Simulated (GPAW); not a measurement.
# 1T-NiSSe monolayer: work function by functional and basis, part 2 of 2

Aim: the work function of both faces of 1T-NiSSe monolayer, and its spread over functionals and bases.

GPAW 26.7.0; GPAW, PAW setups; layer in a repeated cell with vacuum, relaxation of atoms and in-plane cell (the session's first sound run).

So far, upper work function (eV): step 3 (the slab's potential, PBE, GPAW) 5.62; step 5 (self-consistent run: xc = "vdW-DF2", GPAW, PAW setups, GPAW) 6.06; step 6 (self-consistent run: xc = "revPBE") 5.53; step 7 (OptPBE vdW: xc = "optPBE-vdW", GPAW, PAW setups, GPAW) 5.87; step 8 (self-consistent run: xc = "LDA") 5.84.

### Step 9. Real-space grid: mode = "fd"

A real-space grid is a second complete basis, so it checks the plane-wave result.

run.py

```python
import json
import numpy as np
from ase import Atoms
from gpaw import GPAW

slab = Atoms(
    ['Se', 'Ni', 'S'],
    positions=[
        [1.72335, 0.99498, 7.00000],
        [0.00000, 0.00000, 8.28982],
        [-0.00000, 1.98995, 9.42239]],
    cell=[[3.4467, -0.0, 0.0], [-1.72335, 2.98493, 0.0], [0.0, 0.0, 16.4224]],
    pbc=[True, True, False])

slab.calc = GPAW(mode='fd', h=0.18, xc='PBE', kpts={'size': (9, 9, 1), 'gamma': True},
                 occupations={'name': 'fermi-dirac', 'width': 0.05}, nbands='160%',
                 convergence={'density': 1e-05}, maxiter=200,
                 poissonsolver={'dipolelayer': 'xy'},
                 symmetry={'tolerance': 1e-3}, txt='slab.txt')
result = {}
energy = slab.get_potential_energy()
fermi = slab.calc.get_fermi_level()
v = slab.calc.get_electrostatic_potential().mean((0, 1)) - fermi
n = slab.calc.get_pseudo_density().mean((0, 1))
L = slab.cell[2, 2]
z = np.arange(len(v)) * L / len(v)
low, high = slab.positions[:, 2].min(), slab.positions[:, 2].max()
below, above = np.interp([low - 4.8, high + 4.8], z, v)
slopes = [np.interp(x, z, np.gradient(v, z)) for x in (low - 4.8, high + 4.8)]
eps = np.array([[slab.calc.get_eigenvalues(k, s) for k in range(len(slab.calc.get_ibz_k_points()))]
                for s in range(slab.calc.get_number_of_spins())]) - fermi
top, bottom = eps[eps < 0].max(), eps[eps > 0].min()
dipole = slab.get_dipole_moment()[2]
print(f'energy {energy:.4f} eV, Fermi level {fermi:.4f} eV, dipole {dipole:.5f} e A')
print(f'potential 4.8 A off the faces, from the Fermi level: lower {below:.4f} eV, upper {above:.4f} eV')
print(f'slope of the potential there: lower {slopes[0]:.5f}, upper {slopes[1]:.5f} eV/A')
print(f'nearest levels on the mesh: {top:.4f} and {bottom:.4f} eV')
print('magnetic moment', round(slab.get_magnetic_moment(), 3))
result.update(energy=energy, fermi=fermi, dipole=dipole, below=below, above=above, slopes=slopes, edges=[top, bottom],
              z=z.tolist(), v=v.tolist(), n=n.tolist(), positions=slab.positions.tolist(),
              forces=slab.get_forces(apply_constraint=False).tolist(), moments=slab.get_magnetic_moments().tolist())
json.dump(result, open('result.json', 'w'))
```

Run with:

```sh
> OMP_NUM_THREADS=1 OPENBLAS_NUM_THREADS=1 python run.py
```

Run time: 47 s. Hardware: 1 thread of Arm Neoverse V2, shared host; peak memory 0.34 GiB.

This step gave:

```
dipole along the normal                    : -0.04158 e·Å
levels nearest the Fermi level on the mesh : -0.1552, 0.2297 eV from the Fermi level
upper work function                        : 5.622 eV
lower work function                        : 4.891 eV
```

Table of electrostatic potential energy of an electron (without an applied field's), less the Fermi level, planar mean by z:

```
z (Å)  electrostatic potential energy of an electron (without an applied field's), less the Fermi level, planar mean (eV)
  0.0                                                                                                                5.26
  0.5                                                                                                                4.89
  1.0                                                                                                                4.89
  1.5                                                                                                                4.89
  2.0                                                                                                                4.89
  2.5                                                                                                                4.89
  3.0                                                                                                                4.89
  3.5                                                                                                                4.89
  4.0                                                                                                                4.88
  4.5                                                                                                                4.85
  5.0                                                                                                                4.74
  5.5                                                                                                                4.26
  6.0                                                                                                                2.23
  6.5                                                                                                               -5.76
  7.0                                                                                                               -18.9
  7.5                                                                                                               -8.49
  8.0                                                                                                               -7.91
  8.5                                                                                                               -8.81
  9.0                                                                                                               -8.79
  9.5                                                                                                               -15.0
 10.0                                                                                                               -1.38
 10.5                                                                                                                4.06
 11.0                                                                                                                5.29
 11.5                                                                                                                5.55
 12.0                                                                                                                5.60
 12.5                                                                                                                5.62
 13.0                                                                                                                5.62
 13.5                                                                                                                5.62
 14.0                                                                                                                5.62
 14.5                                                                                                                5.62
 15.0                                                                                                                5.62
 15.5                                                                                                                5.62
 16.0                                                                                                                5.62
```

The upper face's work function is 5.622 eV, against 5.623 eV in the first plane-wave PBE run at this geometry.

### Step 10. Atomic orbitals: mode = "lcao"

Atom-centred orbitals end a few angstrom from the surface, which tests how much the density's tail matters.

Changes to run.py since step 9:

```diff
@@ -14,4 +14,4 @@
 
-slab.calc = GPAW(mode='fd', h=0.18, xc='PBE', kpts={'size': (9, 9, 1), 'gamma': True},
-                 occupations={'name': 'fermi-dirac', 'width': 0.05}, nbands='160%',
+slab.calc = GPAW(mode='lcao', basis='dzp', h=0.18, xc='PBE', kpts={'size': (9, 9, 1), 'gamma': True},
+                 occupations={'name': 'fermi-dirac', 'width': 0.05}, nbands='120%',
                  convergence={'density': 1e-05}, maxiter=200,
```

Elapsed: 27 s, on 1 thread; peak memory 0.23 GiB.

Numbers from this step:

| Quantity | Value |
| --- | --- |
| dipole along the normal | -0.04870 e·Å |
| levels nearest the Fermi level on the mesh | -0.1758, 0.2476 eV from the Fermi level |
| upper work function | 5.619 eV |
| lower work function | 4.763 eV |

The upper face's work function is 5.619 eV, against 5.623 eV in the first plane-wave PBE run at this geometry.

### Step 11. The ladder

Times are for 1 thread of Arm Neoverse V2, shared host. The series side by side:

```
no.         run  upper work function (eV)  lower work function (eV)  time  memory (GiB)
  1          pw                     5.623                     4.891  14 s          0.17
  2        RPBE                     5.539                     4.789  14 s          0.18
  3     vdW DF2                     6.058                     5.290  19 s          0.29
  4      revPBE                     5.530                     4.786  14 s          0.17
  5  optPBE vdW                     5.875                     5.133  20 s          0.29
  6         LDA                     5.840                     5.155  13 s          0.17
  7          fd                     5.622                     4.891  47 s          0.34
  8        lcao                     5.619                     4.763  27 s          0.23
```

### Step 12. Side by side

Results and costs are gathered.

This step: comparison of work functions, dipole and cost (GPAW 26.7.0).

Ladder, by row:

```
      step  code  work function, upper (eV)  work function, lower (eV)  dipole (e Å)  wall time (s)  peak memory (GiB)  threads
        pw  GPAW                      5.623                      4.891      -0.04159          13.85               0.17        1
      RPBE  GPAW                      5.539                      4.789      -0.04256          13.93               0.18        1
   vdW-DF2  GPAW                      6.058                       5.29       -0.0436          18.76               0.29        1
    revPBE  GPAW                       5.53                      4.786      -0.04226          13.87               0.17        1
optPBE-vdW  GPAW                      5.875                      5.133      -0.04212          20.09               0.29        1
       LDA  GPAW                       5.84                      5.155      -0.03892          12.94               0.17        1
        fd  GPAW                      5.622                      4.891      -0.04158          46.83               0.34        1
      lcao  GPAW                      5.619                      4.763       -0.0487          26.98               0.23        1
```

### Step 13. Results

```yaml
work_function_upper_and_lower_face: 5.623 and 4.891 eV
dipole_along_the_normal: -0.0416 e Å
```

What this shows: With plane waves and PBE the work function is 5.62 eV on the upper face and 4.89 eV on the lower. The two faces differ by 0.73 eV, the step that the slab's dipole makes (e p/(ε0 A) gives 0.73 eV), so the dipole layer is needed. Over the sound runs of the table the upper face's work function spans 5.530 (revPBE) to 6.058 eV (vdW-DF2). The relaxation of atoms and cell ran in a fully periodic cell without the dipole layer, so the atoms of this polar layer felt a small spurious field. The runs had no spin polarisation, so a magnetic state, which thin layers of d-metal atoms can have, wasn't tested. The layer's cell and atoms come from the relaxation; spin-orbit coupling and temperature are left out.

[Logs are printed without paths, hosts, clocks, repeated set-up lines and the standing remarks that a program may print on its own settings, such as how far it seeks lower states.]

[Hosts, paths, dates, database ids (printed as entryN), source tags and the programs' standing remarks are cut or masked in the printed files.]
